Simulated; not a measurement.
# Li on Mg(0001), fcc start, 2x2 cell: photoemission fingerprints, part 2 of 4

What would XPS and UPS show for Li on Mg(0001), fcc start, 2x2 cell?

DFT, PBE, plane-wave PAW, default files, scalar-relativistic.

So far, work function, upper face (eV): step 2 (the clean face) 3.76.

### 3. Relaxation

System of this step: LiMg16. The cell holds 17 atoms: 1 Li and 16 Mg. Its edges and angles: a = 6.380 Å, b = 6.380 Å, c = 24.435 Å, α = 90.0°, β = 90.0°, γ = 60.0°. It derives from Mg. How the cell was made: adsorbate; added: Li; site: fcc; coverage 0.25 monolayer; cell: 2x2; on one face. Regions: ad, 1 atom (1 Li); L1, 4 atoms (4 Mg); L2, 4 atoms (4 Mg); L3, 4 atoms (4 Mg); rest, 4 atoms (4 Mg). Vacuum lies along c.

The cut or typed positions aren't at rest, and spectra shift with geometry, so the relaxation comes first. 8 atoms are held to stand for the bulk. A dipole correction cancels the field between unlike faces.

input.yaml

```yaml
crystal:
  lattice:
    - [6.38, 0.0, 0.0]
    - [3.19, 5.5252420761, 0.0]
    - [0.0, 0.0, 24.435]
  atoms:
    - { symbol: Li, position: [0.169508477, 0.166666667, 0.693063229] }
    - { symbol: Mg, position: [0.0, 0.0, 0.625537139] }
    - { symbol: Mg, position: [0.5, 0.0, 0.625537139] }
    - { symbol: Mg, position: [0.0, 0.5, 0.625537139] }
    - { symbol: Mg, position: [0.5, 0.5, 0.625537139] }
    - { symbol: Mg, position: [0.833333333, 0.333333333, 0.519337017] }
    - { symbol: Mg, position: [0.333333333, 0.333333333, 0.519337017] }
    - { symbol: Mg, position: [0.833333333, 0.833333333, 0.519337017] }
    - { symbol: Mg, position: [0.333333333, 0.833333333, 0.519337017] }
    - { symbol: Mg, position: [0.0, 0.0, 0.413136894] }
    - { symbol: Mg, position: [0.5, 0.0, 0.413136894] }
    - { symbol: Mg, position: [0.0, 0.5, 0.413136894] }
    - { symbol: Mg, position: [0.5, 0.5, 0.413136894] }
    - { symbol: Mg, position: [0.833333333, 0.333333333, 0.306936771] }
    - { symbol: Mg, position: [0.333333333, 0.333333333, 0.306936771] }
    - { symbol: Mg, position: [0.833333333, 0.833333333, 0.306936771] }
    - { symbol: Mg, position: [0.333333333, 0.833333333, 0.306936771] }
kpoints:
  mp_grid: { grid: [6, 6, 1] }
scf:
  occupations: { method: fermi_dirac, width: 0.05 }
  n_extra_bands: 14
hamiltonian:
  xc: pbe
  pseudopotentials: { kind: paw }
output:
  forces: true
  write_potential: true
  volumetric_format: []
efield:
  axis: 3
  dipole_correction: true
relax:
  f_tol: 0.03
  max_steps: 45
  constraints: [{ sites: [9, 10, 11, 12, 13, 14, 15, 16] }]
```

Command:

```console
$ dft run input.yaml --threads 8 --pin off --max-ram 20480MiB --backend cpu --events-out ev --progress --plain --runs-dir out
```

Numbers of over 12 decimals in the logs are rounded to 6 here.

Log:

```text
[...]
Crystal: 17 atoms, lattice volume = 861.359 Å³
Basis set: ecut = 420 eV, 16869 PW (Γ), exchange–correlation on 90×90×360 points (8 copies of the dense FFT grid, shifted against one another)
Bands: 96, of which v1, the nominal top of the filled ones, is band 82 counted from 1 (81 counted from 0)
Symmetry: 1 space group operations
[...]
k-points: 20 of 36 (time reversal used)
[...]
SCF iter   1: F=—  HF=-30982.361894 eV  |F-HF|=—  |Δ(HF+E_count)|=         —  Δρ=8.95e-4  dr2=4.84e-2  ethr=1.77e-3  p=0.154 e·Å  D=3.23e-2 V/Å  ΔV_dip=-0.79 eV  dr2_dipole=1.26e-2  V_vac-E_F(+/−)=3.01/3.81 eV  ⟨swp⟩=14.4  Hψ=10132  notcnv=0  defer=18
[...]
SCF iter   6: F=-30982.360705 eV  HF=-30982.360705 eV  |F-HF|=3.87e-9  |Δ(HF+E_count)|=   1.34e-8  Δρ=1.23e-6  dr2=1.31e-8  ethr=1.04e-10  p=0.171 e·Å  D=3.60e-2 V/Å  ΔV_dip=-0.88 eV  dr2_dipole=8.02e-10  V_vac-E_F(+/−)=2.90/3.78 eV  ⟨swp⟩=9.0  Hψ=12700  notcnv=0
SCF 1 converged in 6 iterations: F = -30982.360705 eV  dr2 = 1.31e-8
[...]
relax step   1: F+E_penalty+E_count = -30982.36070490 eV  Δ(F+E_penalty+E_count) = +0.000e0 eV  max|allowed force component| = 1.840e0 eV/Å  Δτ_max = 0.0000 Å  (6 SCF iters, dr2 threshold 2.25e-5 eV, accepted)
[...]
SCF iter   4: F=-30982.749082 eV  HF=-30982.749168 eV  |F-HF|=8.62e-5  |Δ(HF+E_count)|=   2.48e-5  Δρ=3.37e-5  dr2=7.75e-5  ethr=6.13e-8  p=0.222 e·Å  D=4.67e-2 V/Å  ΔV_dip=-1.14 eV  dr2_dipole=2.69e-5  V_vac-E_F(+/−)=2.63/3.77 eV  ⟨swp⟩=11.6  Hψ=15373  notcnv=0
SCF 2 converged in 4 iterations: F = -30982.749082 eV  dr2 = 7.75e-5
  Residual-converged pass: ⟨swp⟩=1.0  Hψ=2000  notcnv=0  max |occ|·‖R‖ = 7.0e-9 eV (tolerance 1.0e-8 eV)  dr2=7.75e-5  dr2_onsite=2.62e-7  max |Δocc| = 5.3e-11
relax step   2: F+E_penalty+E_count = -30982.74908201 eV  Δ(F+E_penalty+E_count) = -3.884e-1 eV  max|allowed force component| = 8.215e-1 eV/Å  Δτ_max = 0.1949 Å  (4 SCF iters, dr2 threshold 1.00e-4 eV, accepted)
SCF iter   1: F=—  HF=-30982.876291 eV  |F-HF|=—  |Δ(HF+E_count)|=         —  Δρ=1.11e-3  dr2=1.59e-1  ethr=8.53e-4  p=0.222 e·Å  D=4.67e-2 V/Å  ΔV_dip=-1.14 eV  dr2_dipole=8.81e-2  V_vac-E_F(+/−)=2.61/3.75 eV  ⟨swp⟩=4.0  Hψ=3719  notcnv=0  defer=26
[...]
SCF iter   5: F=-30982.875324 eV  HF=-30982.875336 eV  |F-HF|=1.22e-5  |Δ(HF+E_count)|=   1.29e-6  Δρ=7.43e-6  dr2=7.64e-6  ethr=2.59e-8  p=0.268 e·Å  D=5.64e-2 V/Å  ΔV_dip=-1.38 eV  dr2_dipole=5.56e-6  V_vac-E_F(+/−)=2.37/3.75 eV  ⟨swp⟩=12.6  Hψ=15092  notcnv=0
SCF 3 converged in 5 iterations: F = -30982.875324 eV  dr2 = 7.64e-6
[...]
relax step   3: F+E_penalty+E_count = -30982.87532406 eV  Δ(F+E_penalty+E_count) = -1.262e-1 eV  max|allowed force component| = 2.742e-1 eV/Å  Δτ_max = 0.1949 Å  (5 SCF iters, dr2 threshold 4.22e-5 eV, accepted)
[...]
relax step   4: F+E_penalty+E_count = -30982.90493304 eV  Δ(F+E_penalty+E_count) = -2.961e-2 eV  max|allowed force component| = 1.268e-2 eV/Å  Δτ_max = 0.2000 Å  (5 SCF iters, dr2 threshold 8.38e-6 eV, accepted)
[...]
SCF iter   3: F=-30982.904933 eV  HF=-30982.904933 eV  |F-HF|=1.37e-8  |Δ(HF+E_count)|=   4.98e-9  Δρ=9.94e-7  dr2=2.37e-8  ethr=6.13e-11  p=0.295 e·Å  D=6.20e-2 V/Å  ΔV_dip=-1.52 eV  dr2_dipole=5.77e-10  V_vac-E_F(+/−)=2.19/3.71 eV  ⟨swp⟩=9.7  Hψ=10939  notcnv=0
SCF 5 converged in 3 iterations: F = -30982.904933 eV  dr2 = 2.37e-8
relax step   5: F+E_penalty+E_count = -30982.90493340 eV  Δ(F+E_penalty+E_count) = -3.560e-7 eV  max|allowed force component| = 1.264e-2 eV/Å  Δτ_max = 0.0000 Å  (3 SCF iters, accepted)
NSCF: frozen V_eff on 20 k-points
[...]
SCF converged after 3 iterations
Free energy (F): -30982.904933 eV
[...]
Internal energy: -30982.828532 eV  (E = F + TS)
E sigma→0 (E₀):  -30982.866733 eV
Entropy (-TS):   -0.076401 eV (-4.494 meV/atom)
Fermi energy:    0.861258 eV
Dipole field:    D = 0.061987 V/Å  (p = 0.295070 e·Å, saw-weighted, corrected)
Work function:   Φ+ = 2.1920 eV   Φ− = 3.7066 eV
[...]
--- Forces (eV/Å), atoms counted from 1 ---
  atom   1  Li    -0.00141080     0.00006970    -0.00558596
  atom   2  Mg     0.00350513     0.00204728    -0.01082205
  atom   3  Mg    -0.00238177     0.00141099    -0.01240100
  atom   4  Mg     0.00001083    -0.00354988    -0.01150000
  atom   5  Mg    -0.00026735     0.00002742    -0.01198995
  atom   6  Mg    -0.00562862     0.00324833     0.01199108
  atom   7  Mg     0.00578208     0.00332462     0.01263637
  atom   8  Mg     0.00019601    -0.00001352    -0.00886561
  atom   9  Mg     0.00001074    -0.00657503     0.01233109
  atom  10  Mg     0.00430728     0.00282678     0.04706197
  atom  11  Mg    -0.00410749     0.00204338     0.04649276
  atom  12  Mg    -0.00057852    -0.00485535     0.04678472
  atom  13  Mg     0.00053329    -0.00000519     0.05474958
  atom  14  Mg    -0.00498615     0.00280737    -0.04369863
  atom  15  Mg     0.00498708     0.00295204    -0.04389786
  atom  16  Mg     0.00015305    -0.00000119    -0.03950908
  atom  17  Mg    -0.00012482    -0.00575796    -0.04379940
  max |Σ_I F_I| component: 2.20e-5 eV/Å
--- Band table (eV; the first three rows and the last of 20) ---
  k-point 0: bands = [... 78 lower, -0.2944, -0.2616, -0.2616, -0.2021, 0.9246, 1.0061, 1.0086, 1.0781, ... 10 higher]
  k-point 1: bands = [... 78 lower, -0.0865, 0.1551, 0.1638, 0.5489, 0.8613, 0.8664, 1.3289, 1.3897, ... 10 higher]
  k-point 2: bands = [... 78 lower, -0.0064, 0.0815, 0.9073, 0.9373, 1.5045, 1.6679, 1.7374, 1.7666, ... 10 higher]
  k-point 19: bands = [... 78 lower, -0.2247, 0.6329, 0.7152, 1.2052, 1.3224, 2.1604, 2.4346, 2.4514, ... 10 higher]
--- Relaxed structure (5 steps of the walk, 5 accepted, 0 SCFs on fresh bases) ---
  F+E_penalty+E_count = -30982.90493340 eV   max|allowed force component| = 1.264e-2 eV/Å
  atoms:
    - { symbol: Li, position: [0.168801, 0.166652, 0.717199] }
    - { symbol: Mg, position: [-0.00169942, -0.00176492, 0.624659] }
    - { symbol: Mg, position: [0.503925, -0.00193282, 0.624435] }
    - { symbol: Mg, position: [-0.00178888, 0.503703, 0.624547] }
    - { symbol: Mg, position: [0.499976, 0.499997, 0.634343] }
    - { symbol: Mg, position: [0.831826, 0.334076, 0.519763] }
    - { symbol: Mg, position: [0.334065, 0.334092, 0.519700] }
    - { symbol: Mg, position: [0.833438, 0.833336, 0.518747] }
    - { symbol: Mg, position: [0.334059, 0.831834, 0.519731] }
    - { symbol: Mg, position: [0.0, 0.0, 0.413136894] }
    - { symbol: Mg, position: [0.500000, 0.0, 0.413136894] }
    - { symbol: Mg, position: [0.0, 0.500000, 0.413136894] }
    - { symbol: Mg, position: [0.5, 0.500000, 0.413136894] }
    - { symbol: Mg, position: [0.833333, 0.333333, 0.306936771] }
    - { symbol: Mg, position: [0.333333333, 0.333333, 0.306936771] }
    - { symbol: Mg, position: [0.833333, 0.833333333, 0.306936771] }
    - { symbol: Mg, position: [0.333333, 0.833333333, 0.306936771] }
```

Run time: 52 s. Hardware: 8 threads of Intel Xeon at 2.60GHz (Ice Lake), shared host; peak memory 3.5 GiB; 6.6 min of CPU time.

Relaxation path:

| step | energy less that of the first step (eV) | largest force component (eV/Å) |
| --- | --- | --- |
| 1 | 0.0000 | 1.8402 |
| 2 | -0.3884 | 0.8215 |
| 3 | -0.5146 | 0.2742 |
| 4 | -0.5442 | 0.0127 |
| 5 | -0.5442 | 0.0126 |

The atoms that moved most (Å):

| atom | dx | dy | dz | length |
| --- | --- | --- | --- | --- |
| Li1 | -0.005 | 0.000 | 0.590 | 0.590 |
| Mg5 | 0.000 | 0.000 | 0.215 | 0.215 |
| Mg3 | 0.019 | -0.011 | -0.027 | 0.035 |
| Mg4 | 0.000 | 0.020 | -0.024 | 0.032 |
| Mg2 | -0.016 | -0.010 | -0.021 | 0.029 |
| Mg8 | 0.001 | 0.000 | -0.014 | 0.014 |
| Mg6 | -0.007 | 0.004 | 0.010 | 0.013 |
| Mg9 | 0.000 | -0.008 | 0.010 | 0.013 |

This step gave:

| Quantity | Value |
| --- | --- |
| free energy | -30982.9049 eV |
| energy at zero smearing | -30982.8667 eV |
| smearing term TS | 0.07640 eV |
| Fermi energy | 0.8613 eV |
| symmetry operations | 1 |
| work function, upper face | 2.192 eV |
| work function, lower face | 3.707 eV |

The relaxation ends 32 meV an atom lower, with a largest force component of 0.013 eV/Å on the free atoms. For the work function, upper face, step 2 gave 3.76 eV; this run, with 17 atoms, gives 2.19 eV (-42 %).

### 4. Layer-resolved bands, DOS and potential

The main run: bands along the zone's path, each state's share in the top and middle regions, the DOS and the planar potential. The cell holds 4 small cells, so the bands are unfolded.

input.yaml

```yaml
crystal:
  lattice:
    - [6.38, 0.0, 0.0]
    - [3.19, 5.5252420761, 0.0]
    - [0.0, 0.0, 24.435]
  atoms:
    - { symbol: Li, position: [0.168801145, 0.1666519441, 0.7171988287] }
    - { symbol: Mg, position: [-0.0016994247, -0.0017649168, 0.6246586639] }
    - { symbol: Mg, position: [0.5039252734, -0.0019328214, 0.6244354321] }
    - { symbol: Mg, position: [-0.0017888842, 0.5037029383, 0.6245473169] }
    - { symbol: Mg, position: [0.4999762421, 0.4999966514, 0.6343429084] }
    - { symbol: Mg, position: [0.8318263102, 0.3340758906, 0.5197630142] }
    - { symbol: Mg, position: [0.3340654325, 0.3340924719, 0.5197001329] }
    - { symbol: Mg, position: [0.83343753, 0.8333355742, 0.518747498] }
    - { symbol: Mg, position: [0.3340585868, 0.8318338474, 0.5197309297] }
    - { symbol: Mg, position: [0.0, 0.0, 0.413136894] }
    - { symbol: Mg, position: [0.5, 0.0, 0.413136894] }
    - { symbol: Mg, position: [0.0, 0.5, 0.413136894] }
    - { symbol: Mg, position: [0.5, 0.5, 0.413136894] }
    - { symbol: Mg, position: [0.833333333, 0.333333333, 0.306936771] }
    - { symbol: Mg, position: [0.333333333, 0.333333333, 0.306936771] }
    - { symbol: Mg, position: [0.833333333, 0.833333333, 0.306936771] }
    - { symbol: Mg, position: [0.333333333, 0.833333333, 0.306936771] }
kpoints:
  mp_grid: { grid: [6, 6, 1] }
scf:
  occupations: { method: fermi_dirac, width: 0.05 }
  n_extra_bands: 25
hamiltonian:
  xc: pbe
  pseudopotentials: { kind: paw }
output:
  forces: true
  write_potential: true
  volumetric_format: []
  dos:
    projected:
      site_lists:
        adsorbate: [0]
        layer_1: [1, 2, 3, 4]
        layer_2: [5, 6, 7, 8]
        layer_3: [9, 10, 11, 12]
        other_layers: [13, 14, 15, 16]
    de: 0.05
    e_range: [-30, 12]
    method: { smearing: { sigma: 0.15, scheme: gaussian } }
  eigenstates:
    kpoints:
      - [0.33333333, -0.33333333, 0.0]
      - [0.25, -0.375, 0.0]
      - [0.16666667, -0.41666667, 0.0]
      - [0.08333333, -0.45833333, 0.0]
      - [0.0, 0.5, 0.0]
      - [-0.08333333, 0.45833333, 0.0]
      # [... 29 more points ...]
      - [0.25, 0.5, 0.0]
      - [0.29166667, -0.41666667, 0.0]
    e_range: [-8.0, 4.0]
    unfold:
      supercell_matrix: [[2, 0, 0], [0, 2, 0], [0, 0, 1]]
      layers:
        axis: 3
        edges: [0.143237, 0.427482, 0.427582, 0.572054, 0.572154, 0.880897]
efield:
  axis: 3
  dipole_correction: true
```

Log:

```text
[...]
Crystal: 17 atoms, lattice volume = 861.359 Å³
Basis set: ecut = 420 eV, 16869 PW (Γ), exchange–correlation on 90×90×360 points (8 copies of the dense FFT grid, shifted against one another)
Bands: 107, of which v1, the nominal top of the filled ones, is band 82 counted from 1 (81 counted from 0)
Symmetry: 1 space group operations
[...]
k-points: 20 of 36 (time reversal used)
[...]
SCF iter   1: F=—  HF=-30982.914728 eV  |F-HF|=—  |Δ(HF+E_count)|=         —  Δρ=1.06e-3  dr2=7.62e-2  ethr=1.77e-3  p=0.330 e·Å  D=6.94e-2 V/Å  ΔV_dip=-1.70 eV  dr2_dipole=2.77e-2  V_vac-E_F(+/−)=2.11/3.81 eV  ⟨swp⟩=11.7  Hψ=10693  notcnv=0  defer=117
[...]
SCF iter   6: F=-30982.904940 eV  HF=-30982.904940 eV  |F-HF|=4.49e-8  |Δ(HF+E_count)|=   3.85e-8  Δρ=1.79e-6  dr2=7.25e-8  ethr=6.13e-11  p=0.295 e·Å  D=6.20e-2 V/Å  ΔV_dip=-1.51 eV  dr2_dipole=1.37e-8  V_vac-E_F(+/−)=2.19/3.71 eV  ⟨swp⟩=21.5  Hψ=15955  notcnv=0
WARN: efield: at this solve's end the planar-averaged density reaches 1.26e-5 e/Å³ inside the ramp window [0.9211, 0.1030] (bound 1e-5 e/Å³); the window's nearer edge stands 4.98 Å from this solve's nearest atom along the axis. Its work functions, free energy, forces, stress, dipole, levels and responses can be off, and this figure does not tell by how much. A short vacuum, a low `basis.ecutwfc` or `basis.ecutrho_ratio` and negative occupations (`scf.occupations.method`) can put density there. See the manual's quickstart, § The vacuum guard
SCF 1 converged in 6 iterations: F = -30982.904940 eV  dr2 = 7.25e-8
[...]
efield: sawtooth ramp at fractional position 0.9621 (kept from the solve that this one continues, or follows in the run), width 0.1000; the density the first Hamiltonian is built on has a dipole p = 0.295 e·Å; the dipole correction subtracts the counter field D = 6.20e-2 V/Å, which shifts the + side's vacuum level by -1.51 eV against the − side's; the planar-averaged density in the ramp window peaks in size at 1.3e-5 e/Å³
[...]
SCF converged after 6 iterations
Free energy (F): -30982.904940 eV
[...]
Internal energy: -30982.828538 eV  (E = F + TS)
E sigma→0 (E₀):  -30982.866739 eV
Entropy (-TS):   -0.076402 eV (-4.494 meV/atom)
Fermi energy:    0.879553 eV
Dipole field:    D = 0.061918 V/Å  (p = 0.294742 e·Å, saw-weighted, corrected)
Work function:   Φ+ = 2.1929 eV   Φ− = 3.7057 eV
[...]
Vacuum region:   at the solve's end the planar-averaged density reaches 1.26e-5 e/Å³ inside the ramp window [0.9211, 0.1030] (bound 1e-5 e/Å³)
[...]
--- Forces (eV/Å), atoms counted from 1 ---
  atom   1  Li    -0.00141095     0.00006993    -0.00554848
  atom   2  Mg     0.00349359     0.00204072    -0.01080688
  atom   3  Mg    -0.00236992     0.00140478    -0.01238542
  atom   4  Mg     0.00001126    -0.00353664    -0.01148459
  atom   5  Mg    -0.00026770     0.00002715    -0.01198621
  atom   6  Mg    -0.00563560     0.00325201     0.01196576
  atom   7  Mg     0.00578895     0.00332868     0.01261075
  atom   8  Mg     0.00019640    -0.00001338    -0.00888780
  atom   9  Mg     0.00001035    -0.00658296     0.01230552
  atom  10  Mg     0.00431084     0.00282883     0.04709254
  atom  11  Mg    -0.00411108     0.00204660     0.04652343
  atom  12  Mg    -0.00057753    -0.00486005     0.04681530
  atom  13  Mg     0.00053227    -0.00000574     0.05477840
  atom  14  Mg    -0.00499019     0.00280912    -0.04370608
  atom  15  Mg     0.00499106     0.00295440    -0.04390512
  atom  16  Mg     0.00015354    -0.00000093    -0.03951899
  atom  17  Mg    -0.00012539    -0.00576233    -0.04380696
  max |Σ_I F_I| component: 5.52e-5 eV/Å
--- Band table (eV; the first three rows and the last of 20) ---
  k-point 0: bands = [... 78 lower, -0.2761, -0.2433, -0.2433, -0.1838, 0.9429, 1.0244, 1.0269, 1.0964, ... 21 higher]
  k-point 1: bands = [... 78 lower, -0.0682, 0.1734, 0.1821, 0.5672, 0.8796, 0.8847, 1.3472, 1.4079, ... 21 higher]
  k-point 2: bands = [... 78 lower, 0.0119, 0.0998, 0.9256, 0.9556, 1.5228, 1.6862, 1.7556, 1.7849, ... 21 higher]
  k-point 19: bands = [... 78 lower, -0.2064, 0.6512, 0.7335, 1.2235, 1.3407, 2.1786, 2.4529, 2.4697, ... 21 higher]
```

It took 52 s on 8 threads; peak memory 5.1 GiB; 6.8 min of CPU time.

The column dr2 measures how far the density is from self-consistency, as an energy; F and HF (Harris–Foulkes) agree once it is small.

Numbers from this step:

```
Fermi energy                                   : 0.8796 eV
share of occupied states in no projected shell : 0.2649 of the occupied states in the window
DOS at the Fermi level                         : 8.595 states/eV/cell
```

A(k,E), total over k along the path and E. Zero: Fermi level.

Ten even steps from '_' (0.01 eV⁻¹) to '@' (3.90 eV⁻¹), each cell a mean:
```
++--++--**--::..::==============--..----==::::--------++++++
--##++****--..::::..::======--....::::==::..==......::++##--
**==++%%==::::..::::..______..::::....------::::--++**==--**
====####::__..::....----------::....::..--==::++++--..::::==
::==++..::..__..--::__________..--::..__++--==....__..++%%::
%%%%++--__::..____::------------..____--::++==::--++##====%%
%%##::..::__::..________..________..--..__::::****--....++%%
@@----__::..__::::______________..--..__------......--####@@
..==..::__::..__..--::......::--::____::....++****##****++..
__..::..::__--..____..::----::______::..__::--====**##==____
__..::..::..__--::________________--..__::..::##**--..______
____::--..::____::--..______..::--____::..::==______________
______--::..--______----------..____::::..--..______________
______..--::..--..________________::::__--::________________
________..--::..--::__________..--::..----__________________
__________::--::__::------------....----..__________________
____________--::--..____....____..----..____________________
______________--::----......::------::______________________
________________----::------::::--..________________________
__________________..----------::____________________________
________________________..__________________________________
____________________________________________________________
```
Columns: k along the path (Å⁻¹) from 0 to 3.11; rows upwards: E (eV) from -7.7 to 3.28.

A(k,E), top over k along the path and E. Zero: Fermi level.

Ten even steps from '0' (0.00 eV⁻¹) to '9' (1.12 eV⁻¹), each cell a mean:
```
547463323432223432445423444667
386664243124443223364241112883
865833423411111342244433357457
659731341255655313423536642236
254122037411111265215351111583
963203101587778620032652368648
752120320011221001310238741168
533121033100000024103231113865
032302102432113430031147897430
012120310013332100210224433200
002121032000000013102233310000
001313102310001330022220000000
000231300034443100221300000000
000032131000000002214100000000
000013213200000142131000000000
000001330244444311320000000000
000000123101110023100000000000
000000012431112431100000000000
000000001123442110000000000000
000000000012122100000000000000
000000000000000000000000000000
000000000000000000000000000000
```
Columns: k along the path (Å⁻¹) from 0 to 3.11; rows upwards: E (eV) from -7.7 to 3.28.

A(k,E), middle over k along the path and E. Zero: Fermi level.

Ten even steps from '0' (0.00 eV⁻¹) to '9' (1.98 eV⁻¹), each cell a mean:
```
223132000000000000112111111233
242242000000000000021110001342
422530000000000000021111123224
214510000000000000012212211112
124100000000000000003120000351
354101000011111000011321134333
561010100000000000100114320024
911010011000000001001220001249
120101000110001110010132223551
011010100001110000100122357400
011010011000000001001117631000
002101001100000110011030000000
000310100011111000110210000000
000120020000000001102200000000
000012002100000021012000000000
000002110122222100131000000000
000000311000000001210000000000
000000031110000112200000000000
000000003211111131000000000000
000000000133333200000000000000
000000000000100000000000000000
000000000000000000000000000000
```
Columns: k along the path (Å⁻¹) from 0 to 3.11; rows upwards: E (eV) from -7.7 to 3.28.

(Part 2 of 4 ends here.)

[Logs are printed without paths, hosts, clocks, repeated set-up lines and the standing remarks that a program may print on its own settings, such as how far it seeks lower states.]

[Hosts, paths, dates, database ids (printed as entryN), source tags and the programs' standing remarks are cut or masked in the printed files.]

[Maps of the electrostatic potential energy from the program leave out the sawtooth potential of an applied field or a dipole correction, so their vacuum need not be flat; work functions include it.]
